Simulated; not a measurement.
# 1T-BiSCl bilayer (AA) in a perpendicular field

Aim: how the 1T-BiSCl bilayer (AA) screens a field along its normal, and what the field does to its bands. A positive field points along +c.

Method: plane-wave DFT, PBE-D3(BJ), built-in PAW, in the first sound run; inputs show where later runs differ.

## Step 1: Starting point

The cell holds 6 atoms: 2 Cl, 2 Bi and 2 S. Cell: a = 4.080 Å, b = 4.080 Å, c = 48.368 Å, α = 90.0°, β = 90.0°, γ = 120.0°. Regions: layer 1: 1T-BiSCl, 3 atoms (1 Cl, 1 Bi and 1 S); layer 2: 1T-BiSCl, 3 atoms (1 Cl, 1 Bi and 1 S). Vacuum lies along c.

## Step 2: Relaxation

The starting cell is a guess, so the in-plane lattice and the atoms are relaxed first, with the slab cut off from its images along the normal.

The input, input.yaml:

```yaml
crystal:
  lattice:
    - [4.07975, 0.0, 0.0]
    - [-2.039875, 3.5331671411, 0.0]
    - [0.0, 0.0, 48.3684682374]
  atoms:
    - { symbol: Cl, position: [0.6666666667, 0.3333333333, 0.4103913298] }
    - { symbol: Bi, position: [0.0, 0.0, 0.4402161998] }
    - { symbol: S, position: [0.3333333333, 0.6666666667, 0.4684711951] }
    - { symbol: Cl, position: [0.6666666667, 0.3333333333, 0.5315288049] }
    - { symbol: Bi, position: [0.0, 0.0, 0.561353675] }
    - { symbol: S, position: [0.3333333333, 0.6666666667, 0.5896086702] }
  periodic: [true, true, false]
kpoints:
  mp_grid: { grid: [12, 12, 1] }
hamiltonian:
  xc: pbe
  dispersion: d3bj
scf:
  occupations: { method: fermi_dirac, width: 0.05 }
  convergence: { dr2_threshold: 1.0e-09 }
relax:
  f_tol: 0.004
  max_steps: 90
  cell: {}
output:
  write_potential: true
  write_density: true
  volumetric_format: npy
```

On the command line:

```
dft run input.yaml --threads 4 --pin off --max-ram 6144MiB --backend cpu --events-out ev --progress --plain --runs-dir out
```

Numbers of over 12 decimals in the logs are rounded to 6 here.

Output:

```text
Warning: relax.cell: scf.convergence.dr2_threshold = 1e-9 eV is looser than the 1.72160644577e-10 eV advised for a relaxation that steers and ends on the stress (1e-10 eV for each atom of the cell: 6, times the square of relax.cell.stress_2d_tol = 0.05 N/m over 18.7 Å (the atoms' height at the walk's start and 5 Å past either face), 2.678e-2 GPa, over a crystal's default 0.05). What an SCF threshold leaves in a stress goes as its square root, and in the free energy as the threshold itself, and one threshold admits the most on a small cell: [figures from the program's tests cut] Set scf.convergence.dr2_threshold to 1.72160644577e-10 eV or tighter. [rest of the remark cut]
Engine: dft, x86_64-unknown-linux-gnu
Pseudopotentials: kind: paw
Pseudopotential: Cl, paw, valence charge 7, recommended cutoff 420 eV (normal), Cl.paw
Pseudopotential: Bi, paw, valence charge 15, recommended cutoff 420 eV (normal), Bi.paw
Pseudopotential: S, paw, valence charge 6, recommended cutoff 420 eV (normal), S.paw
Functional definition: PBE
  parameter kappa = 0.804
  parameter beta = 0.066725
  exchange = pbe_x(kappa = kappa, mu = beta*pi^2/3)
  correlation = pbe_c(beta = beta)
Crystal: 6 atoms, lattice volume = 697.204 Å³
Basis set: ecut = 420 eV, 13565 PW (Γ), exchange–correlation on 60×60×648 points (8 copies of the dense FFT grid, shifted against one another)
Bands: 34, of which v1, the nominal top of the filled ones, is band 28 counted from 1 (27 counted from 0)
Symmetry: 6 space group operations
Space group: P3m1 (ITA 156), of the structure as read, at distance tolerance 8.9e-5 Å
k-points: 19 of 144 (time reversal used)
Non-local potential: Cl, projectors of the file, l = 0: 2, l = 1: 2, l = 2: 2
Non-local potential: Bi, projectors of the file, l = 0: 2, l = 1: 2, l = 2: 2, l = 3: 2
Non-local potential: S, projectors of the file, l = 0: 2, l = 1: 2, l = 2: 2
PAW form: soft (Blöchl's): semilocal exchange-correlation on the pseudo side does not see the compensation charge
PAW one-centre angular grid: Cl, 110 points (default); XC on 64 Gauss nodes
PAW one-centre angular grid: Bi, 590 points (default); XC on 64 Gauss nodes
PAW one-centre angular grid: S, 110 points (default); XC on 64 Gauss nodes
Initial density: superposition of atomic densities (neutral atoms: chi_scale 0, normalization atom), corrected by the library's trained network
Initial wavefunctions: pseudopotential atomic-orbital guess
Functional: x = pbe(κ = 0.804, μ = 0.219515), c = pbe(β = 0.066725)
SCF iter   1: F=—  HF=-28761.067519 eV  |F-HF|=—  |Δ(HF+E_count)|=         —  Δρ=6.64e-4  dr2=4.61e-2  ethr=1.77e-3  ⟨swp⟩=18.9  Hψ=5207  notcnv=0
preconditioner: auto → Resta (q_TF=auto, 1.792 Å⁻¹)  ε∞=1.8  [insulator: Δε(μ)=1.452 eV  Ē_g=9.463 eV  σ=0.050 eV  W_gap=1.00  n_scr=44 (ndim 8)  ℏωp=8.4 eV  f_vac=0.748  D(μ)=0.00/eV (n_scr^D=0)  ε∞_Penn≈1.8  vacuum switching on, ρ_ref=6.5e-3 e/Å³]
SCF iter   2: F=—  HF=-28761.065748 eV  |F-HF|=—  |Δ(HF+E_count)|=   1.77e-3  Δρ=1.25e-3  dr2=5.84e-2  ethr=8.24e-5  ⟨swp⟩=4.3  Hψ=1605  notcnv=0  defer=19
SCF iter   3: F=—  HF=-28761.059648 eV  |F-HF|=—  |Δ(HF+E_count)|=   6.10e-3  Δρ=3.82e-4  dr2=8.17e-3  ethr=8.24e-5  ⟨swp⟩=2.6  Hψ=886  notcnv=0  defer=19
SCF iter   4: F=—  HF=-28761.059034 eV  |F-HF|=—  |Δ(HF+E_count)|=   6.14e-4  Δρ=1.57e-4  dr2=5.84e-4  ethr=1.46e-5  ⟨swp⟩=2.0  Hψ=1070  notcnv=0  defer=19
SCF iter   5: F=—  HF=-28761.059091 eV  |F-HF|=—  |Δ(HF+E_count)|=   5.65e-5  Δρ=5.99e-5  dr2=3.81e-5  ethr=1.04e-6  ⟨swp⟩=3.4  Hψ=1366  notcnv=0  defer=19
SCF iter   6: F=—  HF=-28761.059125 eV  |F-HF|=—  |Δ(HF+E_count)|=   3.43e-5  Δρ=4.89e-5  dr2=1.11e-4  ethr=6.80e-8  ⟨swp⟩=3.0  Hψ=1209  notcnv=0  defer=19
SCF iter   7: F=—  HF=-28761.059114 eV  |F-HF|=—  |Δ(HF+E_count)|=   1.16e-5  Δρ=1.05e-5  dr2=2.64e-6  ethr=6.80e-8  ⟨swp⟩=3.1  Hψ=1152  notcnv=0  defer=19
SCF iter   8: F=—  HF=-28761.059302 eV  |F-HF|=—  |Δ(HF+E_count)|=   1.88e-4  Δρ=3.74e-6  dr2=1.32e-7  ethr=4.71e-9  ⟨swp⟩=2.6  Hψ=1049  notcnv=0  defer=19
SCF iter   9: F=—  HF=-28761.059302 eV  |F-HF|=—  |Δ(HF+E_count)|=   7.30e-8  Δρ=1.26e-6  dr2=8.82e-9  ethr=2.35e-10  ⟨swp⟩=3.2  Hψ=1434  notcnv=0  defer=19
SCF iter  10: F=-28761.059302 eV  HF=-28761.059302 eV  |F-HF|=3.93e-10  |Δ(HF+E_count)|=   1.91e-8  Δρ=2.38e-7  dr2=5.29e-10  ethr=1.79e-12  ⟨swp⟩=11.5  Hψ=6676  notcnv=0
SCF 1 converged in 10 iterations: F = -28761.059302 eV  dr2 = 5.29e-10
  greatest PAW one-centre occupation: 0.990 electrons in one spin orbital (limit 2), on the Bi atom at site 1 (counted from 0), in its partial waves of l = 2
relax step   1: F+E_penalty+E_count = -28761.05930197 eV  Δ(F+E_penalty+E_count) = +0.000e0 eV  max|allowed force component| = 1.509e0 eV/Å  Δτ_max = 0.0000 Å  P = +4.182 N/m  Ω = 697.204 Å³  fix = [c, alpha, beta]  reactions: c +0.000 N/m  (10 SCF iters, accepted)
Crystal: 6 atoms, lattice volume = 702.844 Å³
Basis set: ecut = 420 eV, 13649 PW (Γ), exchange–correlation on 60×60×648 points (8 copies of the dense FFT grid, shifted against one another)
Initial density: handed on by an earlier stage of this run
Initial wavefunctions: those handed on with the density
iter 1 solved again at ethr=1.54e-3 eV; its pass at ethr=3.10e-3 eV (dr2=8.63e-1 eV) is discarded
SCF iter   1: F=—  HF=-28761.622712 eV  |F-HF|=—  |Δ(HF+E_count)|=         —  Δρ=3.56e-3  dr2=8.87e-1  ethr=1.54e-3  ⟨swp⟩=1.8  Hψ=4561  notcnv=0
preconditioner: auto → Resta (q_TF=auto, 1.790 Å⁻¹)  ε∞=1.9  [insulator: Δε(μ)=0.983 eV  Ē_g=9.067 eV  σ=0.050 eV  W_gap=1.00  n_scr=44 (ndim 8)  ℏωp=8.4 eV  f_vac=0.744  D(μ)=0.00/eV (n_scr^D=0)  ε∞_Penn≈1.9  vacuum switching on, ρ_ref=6.0e-3 e/Å³]
SCF iter   2: F=—  HF=-28761.689600 eV  |F-HF|=—  |Δ(HF+E_count)|=   6.69e-2  Δρ=6.40e-3  dr2=1.80e0  ethr=1.54e-3  ⟨swp⟩=4.1  Hψ=1317  notcnv=0
SCF iter   3: F=—  HF=-28761.500838 eV  |F-HF|=—  |Δ(HF+E_count)|=   1.89e-1  Δρ=2.31e-3  dr2=9.17e-2  ethr=1.54e-3  ⟨swp⟩=3.0  Hψ=1155  notcnv=0  defer=20
SCF iter   4: F=—  HF=-28761.491063 eV  |F-HF|=—  |Δ(HF+E_count)|=   9.77e-3  Δρ=5.42e-4  dr2=2.60e-3  ethr=1.64e-4  ⟨swp⟩=3.2  Hψ=1438  notcnv=0  defer=20
SCF iter   5: F=—  HF=-28761.490645 eV  |F-HF|=—  |Δ(HF+E_count)|=   4.18e-4  Δρ=2.77e-4  dr2=1.18e-3  ethr=4.64e-6  ⟨swp⟩=3.1  Hψ=1324  notcnv=0  defer=20
SCF iter   6: F=—  HF=-28761.491003 eV  |F-HF|=—  |Δ(HF+E_count)|=   3.58e-4  Δρ=2.66e-4  dr2=3.27e-3  ethr=2.12e-6  ⟨swp⟩=2.8  Hψ=1247  notcnv=0  defer=20  recentre
SCF iter   7: F=—  HF=-28761.490652 eV  |F-HF|=—  |Δ(HF+E_count)|=   3.51e-4  Δρ=6.02e-5  dr2=2.60e-5  ethr=2.12e-6  ⟨swp⟩=3.0  Hψ=1035  notcnv=0  defer=19
[...]
SCF iter  11: F=—  HF=-28761.511160 eV  |F-HF|=—  |Δ(HF+E_count)|=   2.44e-9  Δρ=4.14e-7  dr2=1.82e-9  ethr=1.40e-11  ⟨swp⟩=3.2  Hψ=1258  notcnv=0  defer=19
SCF iter  12: F=-28761.511160 eV  HF=-28761.511160 eV  |F-HF|=6.69e-10  |Δ(HF+E_count)|=  5.71e-10  Δρ=1.69e-7  dr2=9.28e-10  ethr=1.79e-12  ⟨swp⟩=11.6  Hψ=5264  notcnv=0
SCF 3 converged in 12 iterations: F = -28761.511160 eV  dr2 = 9.28e-10
relax step   3: F+E_penalty+E_count = -28761.51115976 eV  Δ(F+E_penalty+E_count) = -2.037e-2 eV  max|allowed force component| = 2.822e-1 eV/Å  Δτ_max = 0.1352 Å  P = -1.182 N/m  Ω = 683.736 Å³  energy of the carried Pulay correction = +4.037e-4 eV  fix = [c, alpha, beta]  reactions: c -0.000 N/m  (12 SCF iters, accepted)
[...]
relax step   4: F+E_penalty+E_count = -28761.52341811 eV  Δ(F+E_penalty+E_count) = -1.226e-2 eV  max|allowed force component| = 5.173e-2 eV/Å  Δτ_max = 0.0204 Å  P = -0.477 N/m  Ω = 681.512 Å³  energy of the carried Pulay correction = +4.711e-4 eV  fix = [c, alpha, beta]  reactions: c -0.000 N/m  (10 SCF iters, accepted)
[...]
relax step   5: F+E_penalty+E_count = -28761.52505778 eV  Δ(F+E_penalty+E_count) = -1.640e-3 eV  max|allowed force component| = 7.836e-3 eV/Å  Δτ_max = 0.0159 Å  P = -0.029 N/m  Ω = 676.954 Å³  energy of the carried Pulay correction = +6.100e-4 eV  fix = [c, alpha, beta]  reactions: c -0.000 N/m  (10 SCF iters, accepted)
[...]
relax step   6: F+E_penalty+E_count = -28761.52510532 eV  Δ(F+E_penalty+E_count) = -4.754e-5 eV  max|allowed force component| = 9.217e-4 eV/Å  Δτ_max = 0.0052 Å  P = +0.003 N/m  Ω = 676.350 Å³  energy of the carried Pulay correction = +6.285e-4 eV  fix = [c, alpha, beta]  reactions: c +0.000 N/m  (8 SCF iters, accepted)
Basis set: ecut = 420 eV, 13277 PW (Γ), exchange–correlation on 54×54×648 points (8 copies of the dense FFT grid, shifted against one another)
Initial wavefunctions: pseudopotential atomic-orbital guess (no wavefunctions were taken with the density)
iter 1 solved again at ethr=2.61e-6 eV; its pass at ethr=3.10e-3 eV (dr2=1.46e-3 eV) is discarded
SCF iter   1: F=—  HF=-28761.524335 eV  |F-HF|=—  |Δ(HF+E_count)|=         —  Δρ=1.54e-5  dr2=3.21e-7  ethr=2.61e-6  ⟨swp⟩=4.1  Hψ=7079  notcnv=0
eigensolver tolerance schedule: the retry pair's looser diagonalisation over-reported the residual by 4540.88 of it (diagonalisation noise at an unbounded share of the residual, at the tolerance the schedule requests for it); recorded, not acted on — ethr = c·dr2/N_el stays at c = 1.0e-1
preconditioner: auto → Resta (q_TF=auto, 1.801 Å⁻¹)  ε∞=1.9  [insulator: Δε(μ)=1.577 eV  Ē_g=8.972 eV  σ=0.050 eV  W_gap=1.00  n_scr=26 (ndim 8)  ℏωp=8.6 eV  f_vac=0.738  D(μ)=0.00/eV (n_scr^D=0)  ε∞_Penn≈1.9  vacuum switching on, ρ_ref=5.8e-3 e/Å³]
SCF iter   2: F=—  HF=-28761.524528 eV  |F-HF|=—  |Δ(HF+E_count)|=   1.93e-4  Δρ=7.70e-6  dr2=8.89e-8  ethr=5.74e-10  ⟨swp⟩=6.1  Hψ=2697  notcnv=0
SCF iter   3: F=—  HF=-28761.524528 eV  |F-HF|=—  |Δ(HF+E_count)|=   7.41e-8  Δρ=2.68e-6  dr2=4.26e-8  ethr=1.59e-10  ⟨swp⟩=2.5  Hψ=1218  notcnv=0
SCF iter   4: F=—  HF=-28761.524528 eV  |F-HF|=—  |Δ(HF+E_count)|=   1.02e-8  Δρ=1.21e-6  dr2=4.76e-8  ethr=7.61e-11  ⟨swp⟩=3.5  Hψ=1261  notcnv=0
SCF iter   5: F=-28761.524528 eV  HF=-28761.524528 eV  |F-HF|=4.87e-10  |Δ(HF+E_count)|=   3.38e-9  Δρ=4.96e-7  dr2=4.66e-10  ethr=1.79e-12  ⟨swp⟩=16.4  Hψ=6945  notcnv=0
SCF 7 converged in 5 iterations: F = -28761.524528 eV  dr2 = 4.66e-10
relax step   7: F+E_penalty+E_count = -28761.52452825 eV  Δ(F+E_penalty+E_count) = +5.771e-4 eV  max|allowed force component| = 1.009e-3 eV/Å  Δτ_max = 0.0000 Å  P = +0.001 N/m  Ω = 676.350 Å³  fix = [c, alpha, beta]  reactions: c +0.000 N/m  stress off target by 1.41e-3 N/m on what of the cell is left free  SCF on the basis re-selected at this cell (its energy is not comparable with the rows above)  (5 SCF iters)
basis re-selected at this cell: Δ(F+E_penalty+E_count) = +5.771e-4 eV, ΔP = -0.002 N/m vs the last step (what re-selecting the basis moved, of the pressure what is left beyond the Pulay correction that the steps carried, after the strain that the cell walked since its last selection, with what the two solves' SCF thresholds leave and, on support functions, any second-order correction that the steps lacked; it is no measure of the basis error at this ecutwfc). The dense FFT grid was sized anew with the basis: this SCF ran on 27×27×324 points, the steps before it on 30×30×324, so part of this shift can come from that change (see relax.cell in the input reference). [rest of the remark cut]
WARN: The output density's exchange-correlation potential varies sharply where the density is thin. Do not read a vacuum level from v_tot or v_xc, or from such a field of the output density. On a cell that repeats whose density bears no net charge and no dipole along the vacuum's axis use v_es (v_loc + v_h of the components); under efield.dipole_correction with no amplitude use v_es + v_field, which holds any externa [...]
SCF converged after 5 iterations
Free energy (F): -28761.524528 eV
Harris-Foulkes:  -28761.524528 eV  (|F-HF|=4.87e-10)
Internal energy: -28761.524528 eV  (E = F + TS)
E sigma→0 (E₀):  -28761.524528 eV
Entropy (-TS):   -0.000000 eV (-0.000 meV/atom)
Fermi energy:    -5.803766 eV
--- Per-component energies (eV) ---
  E_band       = -1015.094889
  E_kinetic    = 1134.253253
  E_local      = -174172.619698  (includes V_loc(G=0)·N_el)
  E_nonlocal   = 1239.581048
  E_hartree    = 86032.594872
  E_xc         = -711.717421
  E_vxc        = -707.424903  (∫ρ·V_xc dr)
  E_paw        = -23843.514275  (= ΣΔE_a)
  E_vpaw       = -574.074398  (= ΣTr[D̂ρ^β])
  E_aug_tail   = -0.000668  (compensation charges beyond the density's cutoff)
  E_ewald      = 81561.369485
  E_disp       = -1.471124  (pairwise vdW)
  E_smearing   = -0.000000  (= −TS)
  E_closure    = -0.000000  (closes the sum)
  Σ components = -28761.524528   (vs F -28761.524528, Δ=0.00e0)
--- Forces (eV/Å), atoms counted from 1 ---
  atom   1  Cl    -0.00000000     0.00000000    -0.00041103
  atom   2  Bi     0.00000000     0.00000000    -0.00054969
  atom   3  S      0.00000000    -0.00000000     0.00029403
  atom   4  Cl     0.00000000     0.00000000     0.00024665
  atom   5  Bi     0.00000000     0.00000000    -0.00058946
  atom   6  S      0.00000000    -0.00000000     0.00100868
  max |Σ_I F_I| component: 8.10e-7 eV/Å
--- 2D stress c σ (N/m, compression-positive) ---
        0.001412       0.000000      -0.000000
       -0.000000       0.001412      -0.000000
       -0.000000      -0.000000       0.000000
  P = ½ c Tr σ = 0.0014 N/m
--- Band table (eV; the first three rows and the last of 19) ---
  k-point 0: bands = [... 24 lower, -7.6509, -7.6509, -7.3513, -6.8001, -5.0862, -4.8255, -3.6460, -3.6460, ... 2 higher]
  k-point 1: bands = [... 24 lower, -7.8049, -7.6781, -7.1523, -6.6984, -4.8438, -4.5536, -3.6816, -3.5399, ... 2 higher]
  k-point 2: bands = [... 24 lower, -7.8566, -7.7431, -7.0331, -6.6893, -4.4511, -4.1137, -3.5610, -3.2831, ... 2 higher]
  k-point 18: bands = [... 24 lower, -8.1779, -7.8091, -7.3807, -6.9425, -3.2770, -2.7980, -2.7107, -2.3540, ... 2 higher]
  the weakly bound empty levels are not read free of the cell's end (no_gap_told)
--- Relaxed structure (6 steps of the walk, 6 accepted, 1 SCFs on fresh bases) ---
  F+E_penalty+E_count = -28761.52452825 eV   max|allowed force component| = 1.009e-3 eV/Å   (the final SCF, on the basis selected at the relaxed cell)
  cell:  # Å, volume = 676.3498 Å³
    - [4.018271, 0, 0]
    - [-2.009135, 3.479925, 0]
    - [0, 0, 48.3684682374]
  atoms:
    - { symbol: Cl, position: [0.666667, 0.333333, 0.403956] }
    - { symbol: Bi, position: [0, 0, 0.440627] }
    - { symbol: S, position: [0.333333, 0.666667, 0.470330] }
    - { symbol: Cl, position: [0.666667, 0.333333, 0.527964] }
    - { symbol: Bi, position: [0, 0, 0.564464] }
    - { symbol: S, position: [0.333333, 0.666667, 0.594228] }
```

Run time: 60 s. Hardware: 4 threads of Intel Xeon Platinum 8488C (Sapphire Rapids), shared host; peak memory 1.2 GiB; 3.9 min of CPU time.

Relaxation path:

| step | energy less that of the first step (eV) | largest force component (eV/Å) | volume (Å³) |
| --- | --- | --- | --- |
| 1 | 0.0000 | 1.5088 | 697.20 |
| 2 | -0.4315 | 0.1797 | 702.84 |
| 3 | -0.4519 | 0.2822 | 683.74 |
| 4 | -0.4641 | 0.0517 | 681.51 |
| 5 | -0.4658 | 0.0078 | 676.95 |
| 6 | -0.4658 | 0.0009 | 676.35 |
| 7* | -0.4652 | 0.0010 | 676.35 |

Relaxation steps marked * repeat the geometry before them on a plane-wave basis chosen anew for their cell, so energy and pressure can jump there.

Forces are held to the 6 operations that the run works with; a distortion that breaks them can't arise in this run.

```
cell as run  before  after  change
      a (Å)   4.080  4.018  -1.5 %
      b (Å)   4.080  4.018  -1.5 %
```

The atoms that moved most (Å, along periodic axes as changes of fractional coordinates times the final cell, across vacuum about the mean position):

```csv
atom,dx,dy,dz,length
Cl1,0.000,0.000,-0.311,0.311
S6,0.000,0.000,0.223,0.223
Cl4,0.000,0.000,-0.172,0.172
Bi5,0.000,0.000,0.150,0.150
S3,0.000,0.000,0.090,0.090
Bi2,0.000,0.000,0.020,0.020
```

The relaxed structure:

```xyz
6
Lattice="4.0183 0.0000 0.0000 -2.0091 3.4799 0.0000 0.0000 0.0000 48.3685" Properties=species:S:1:pos:R:3
Cl    2.0091    1.1600   19.5388
Bi    0.0000    0.0000   21.3125
S     0.0000    2.3199   22.7491
Cl    2.0091    1.1600   25.5368
Bi    0.0000    0.0000   27.3023
S     0.0000    2.3199   28.7419
```

The lattice constant a goes from 4.080 to 4.018 Å.

[end of part 1 of 4]

[Logs are printed without paths, hosts, clocks, repeated set-up lines and the standing remarks that a program may print on its own settings, such as how far it seeks lower states.]

[Hosts, paths, dates, database ids (printed as entryN), source tags and the programs' standing remarks are cut or masked in the printed files.]

[Maps of the electrostatic potential energy from the program leave out the sawtooth potential of an applied field or a dipole correction, so their vacuum need not be flat; planar profiles and work functions include it.]
